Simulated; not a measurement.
## Ca on Nb(100): change of the work function

Wanted: Δφ(θ) for Ca/Nb(100), starting from the top site.

Method: plane-wave DFT, PBE, built-in PAW, in the first sound run; inputs show where later runs differ.

Most raw output is cut from this account.

**1. The starting structure**

The cell holds 5 atoms: 5 Nb. Its edges and angles: a = 3.300 Å, b = 3.300 Å, c = 24.600 Å, α = 90.0°, β = 90.0°, γ = 90.0°. Vacuum lies along c.

Coordinates:

```cif
data_structure
_symmetry_space_group_name_H-M 'P 1'
_symmetry_Int_Tables_number 1
_cell_length_a 3.3000
_cell_length_b 3.3000
_cell_length_c 24.6000
_cell_angle_alpha 90.000
_cell_angle_beta 90.000
_cell_angle_gamma 90.000
_cell_volume 267.89
loop_
_atom_site_label
_atom_site_type_symbol
_atom_site_fract_x
_atom_site_fract_y
_atom_site_fract_z
_atom_site_occupancy
Nb1 Nb 0.00000 0.00000 0.36585 1
Nb2 Nb 0.50000 0.50000 0.43293 1
Nb3 Nb 0.00000 0.00000 0.50000 1
Nb4 Nb 0.50000 0.50000 0.56707 1
Nb5 Nb 0.00000 0.00000 0.63415 1
```

**2. The clean slab**

The bare slab comes first, as the zero from which every change is counted. The two lowest layers are held at bulk places and the upper ones relax. The dipole correction removes the false field that a one-sided slab makes across the periodic vacuum, so each face gets a flat vacuum level of its own.

Contents of input.yaml:

```yaml
crystal:
  lattice:
    - [3.3, 0.0, 0.0]
    - [0.0, 3.3, 0.0]
    - [0.0, 0.0, 24.6]
  atoms:
    - { symbol: Nb, position: [0.0, 0.0, 0.3658536585] }
    - { symbol: Nb, position: [0.5, 0.5, 0.4329268293] }
    - { symbol: Nb, position: [0.0, 0.0, 0.5] }
    - { symbol: Nb, position: [0.5, 0.5, 0.5670731707] }
    - { symbol: Nb, position: [0.0, 0.0, 0.6341463415] }
kpoints:
  mp_grid: { grid: [9, 9, 1] }
hamiltonian:
  xc: pbe
scf:
  occupations: { method: fermi_dirac, width: 0.1 }
  convergence: { dr2_threshold: 1.0e-08 }
efield:
  axis: 3
  dipole_correction: true
  ramp_position: 0.97
  ramp_width: 0.06
relax:
  f_tol: 0.02
  max_steps: 60
  constraints: [{ sites: [0, 1] }]
output:
  write_potential: true
  write_density: true
  volumetric_format: npy
```

On the command line:

```
dft run input.yaml --threads 4 --pin off --max-ram 12288MiB --backend cpu --events-out ev --progress --plain --runs-dir out
```

Elapsed: 19 s, on 4 threads of Arm Neoverse V1, shared host; peak memory 0.59 GiB; 73 s of CPU time.

Relaxation path:

```
step  energy less that of the first step (eV)  largest force component (eV/Å)
   1                                   0.0000                          1.2171
   2                                  -0.0352                          1.3788
   3                                  -0.1295                          0.1269
   4                                  -0.1307                          0.0670
   5                                  -0.1316                          0.0054
```

Forces are held to the 8 operations that the run works with; a distortion that breaks them can't arise in this run.

The atoms that moved most (Å):

```
atom     dx     dy      dz  length
 Nb5  0.000  0.000  -0.163   0.163
 Nb4  0.000  0.000   0.044   0.044
```

The relaxed structure:

```xyz
5
Lattice="3.3000 0.0000 0.0000 0.0000 3.3000 0.0000 0.0000 0.0000 24.6000" Properties=species:S:1:pos:R:3
Nb    0.0000    0.0000    9.0000
Nb    1.6500    1.6500   10.6500
Nb    0.0000    0.0000   12.2994
Nb    1.6500    1.6500   13.9944
Nb    0.0000    0.0000   15.4372
```

This step gave:

| Quantity | Value |
| --- | --- |
| energy at zero smearing | -22758.0916 eV |
| work function, upper face | 3.596 eV |
| work function, lower face | 3.728 eV |
| dipole along the normal | 0.007936 e·Å |
| step between the vacuum levels | -0.1319 eV |

Running mean over 1.65 Å of the planar mean; the ramp of the sawtooth is left out. Table of electron's electrostatic potential energy less the Fermi level by z:

z (Å), electron's electrostatic potential energy less the Fermi level (eV) and a bar from the least value:
```
      3.5        3.7 ##############################
      4.0        3.7 ##############################
      4.5        3.7 ##############################
      5.0        3.7 ##############################
      5.5        3.7 ##############################
      6.0        3.6 ##############################
      6.5        3.4 #############################
      7.0        2.9 ############################
      7.5        1.2 ##########################
      8.0       -2.8 ##################
      8.5       -7.9 #########
      9.0      -10.6 ####
      9.5      -11.1 ###
     10.0      -11.0 ###
     10.5      -10.9 ####
     11.0      -11.0 ####
     11.5      -11.1 ###
     12.0      -11.1 ###
     12.5      -10.9 ####
     13.0      -10.6 ####
     13.5      -10.7 ####
     14.0      -11.6 ##
     14.5      -12.9 
     15.0      -12.9 
     15.5      -11.1 ###
     16.0       -7.4 ##########
     16.5       -2.2 ###################
     17.0        1.5 ##########################
     17.5        2.9 ############################
     18.0        3.3 #############################
     18.5        3.5 ##############################
     19.0        3.6 ##############################
     19.5        3.6 ##############################
     20.0        3.6 ##############################
     20.5        3.6 ##############################
     21.0        3.6 ##############################
     21.5        3.6 ##############################
```

The relaxation took 5 steps and lowered the energy by 0.13 eV; the largest force on the free atoms ends at 0.0054 eV/Å.

The work function of the upper face is 3.60 eV.

**3. Adsorbate added, k-mesh 3×3×1, coverage 0.111 ML**

System of this step: Ca/Nb(100). The cell holds 46 atoms: 45 Nb and 1 Ca. Its edges and angles: a = 9.900 Å, b = 9.900 Å, c = 28.007 Å, α = 90.0°, β = 90.0°, γ = 90.0°. Vacuum lies along c.

The clean slab as it ended is repeated in the plane and the adsorbate is set on one face; the cell's size fixes the coverage, and the k-mesh shrinks with it to keep the sampling density about even. Adsorbate and upper layers relax, since the dipole depends on the height.

Contents of input.yaml:

```yaml
crystal:
  lattice:
    - [9.9, 0.0, 0.0]
    - [0.0, 9.9, 0.0]
    - [0.0, 0.0, 28.0071945888]
  atoms:
    - { symbol: Nb, position: [0.0, 0.0, 0.3213460017] }
    - { symbol: Nb, position: [0.1666666667, 0.1666666667, 0.3802594354] }
    - { symbol: Nb, position: [0.0, 0.0, 0.4391526031] }
    - { symbol: Nb, position: [0.1666666667, 0.1666666667, 0.4996711904] }
    - { symbol: Nb, position: [0.0, 0.0, 0.551186751] }
    - { symbol: Nb, position: [0.0, 0.3333333333, 0.3213460017] }
    - { symbol: Nb, position: [0.1666666667, 0.5, 0.3802594354] }
    - { symbol: Nb, position: [0.0, 0.3333333333, 0.4391526031] }
[... 34 atom lines left out ...]
    - { symbol: Nb, position: [0.6666666667, 0.6666666667, 0.4391526031] }
    - { symbol: Nb, position: [0.8333333333, 0.8333333333, 0.4996711904] }
    - { symbol: Nb, position: [0.6666666667, 0.6666666667, 0.551186751] }
    - { symbol: Ca, position: [0.0, 0.0, 0.6786539983] }
kpoints:
  mp_grid: { grid: [3, 3, 1] }
hamiltonian:
  xc: pbe
scf:
  occupations: { method: fermi_dirac, width: 0.1 }
  convergence: { dr2_threshold: 1.0e-08 }
efield:
  axis: 3
  dipole_correction: true
  ramp_position: 0.97
  ramp_width: 0.06
relax:
  f_tol: 0.02
  max_steps: 60
  constraints:
    - { sites: [0, 1, 5, 6, 10, 11, 15, 16, 20, 21, 25, 26, 30, 31, 35, 36, 40, 41] }
output:
  bader: true
  write_potential: true
  write_density: true
  volumetric_format: npy
```

Run time: 29 min. Hardware: 4 threads; peak memory 8.8 GiB.

The steps of the relaxation:

```
step  energy less that of the first step (eV)  largest force component (eV/Å)
   1                                   0.0000                          0.8397
   2                                  -0.1463                          0.9792
   3                                  -0.3814                          0.6647
   4                                  -0.5097                          0.1559
   5                                  -0.5500                          0.2921
   6                                  -0.5738                          0.1194
   7                                  -0.6050                          0.0833
   8                                  -0.6081                          0.0633
   9                                  -0.6101                          0.1300
  10                                  -0.6113                          0.0370
  11                                  -0.6118                          0.0065
```

Forces are held to the 8 operations that the run works with; a distortion that breaks them can't arise in this run.

The atoms that moved most (Å):

```
atom      dx      dy      dz  length
Ca46   0.000   0.000  -0.590   0.590
Nb10   0.000  -0.345   0.127   0.367
Nb20  -0.345   0.000   0.127   0.367
Nb15   0.000   0.345   0.127   0.367
Nb35   0.345   0.000   0.127   0.367
Nb25  -0.072  -0.072  -0.019   0.103
Nb30  -0.072   0.072  -0.019   0.103
Nb40   0.072  -0.072  -0.019   0.103
```

Numbers from this step:

- energy at zero smearing: -206639.5805 eV
- work function, upper face: 2.842 eV
- work function, lower face: 3.729 eV
- dipole along the normal: 0.4806 e·Å
- step between the vacuum levels: -0.8872 eV

Running mean over 1.65 Å of the planar mean; the ramp of the sawtooth is left out. The electron's electrostatic potential energy less the Fermi level by z:

```
z (Å)  electron's electrostatic potential energy less the Fermi level (eV)
    4                                                                 3.73
    5                                                                 3.72
    6                                                                 3.62
    7                                                                 2.86
    8                                                                -2.82
    9                                                                -10.6
   10                                                                -11.0
   11                                                                -11.0
   12                                                                -11.1
   13                                                                -10.6
   14                                                                -11.3
   15                                                                -12.3
   16                                                                -7.65
   17                                                                 1.20
   18                                                                 2.12
   19                                                                 2.02
   20                                                                 2.64
   21                                                                 2.81
   22                                                                 2.84
   23                                                                 2.84
   24                                                                 2.84
```

The relaxation took 11 steps and lowered the energy by 0.61 eV; the largest force on the free atoms ends at 0.0065 eV/Å.

The covered face has 2.84 eV, -0.75 eV against the clean one; the bare back face has moved by +0.00 eV, a measure of how thin the slab is.

(Part 1 of 3 ends here.)

[Logs are printed without paths, hosts, clocks, repeated set-up lines and the standing remarks that a program may print on its own settings, such as how far it seeks lower states.]

[Hosts, paths, dates, database ids (printed as entryN), source tags and the programs' standing remarks are cut or masked in the printed files.]

[Maps of the electrostatic potential energy from the program leave out the sawtooth potential of an applied field or a dipole correction, so their vacuum need not be flat; planar profiles and work functions include it.]
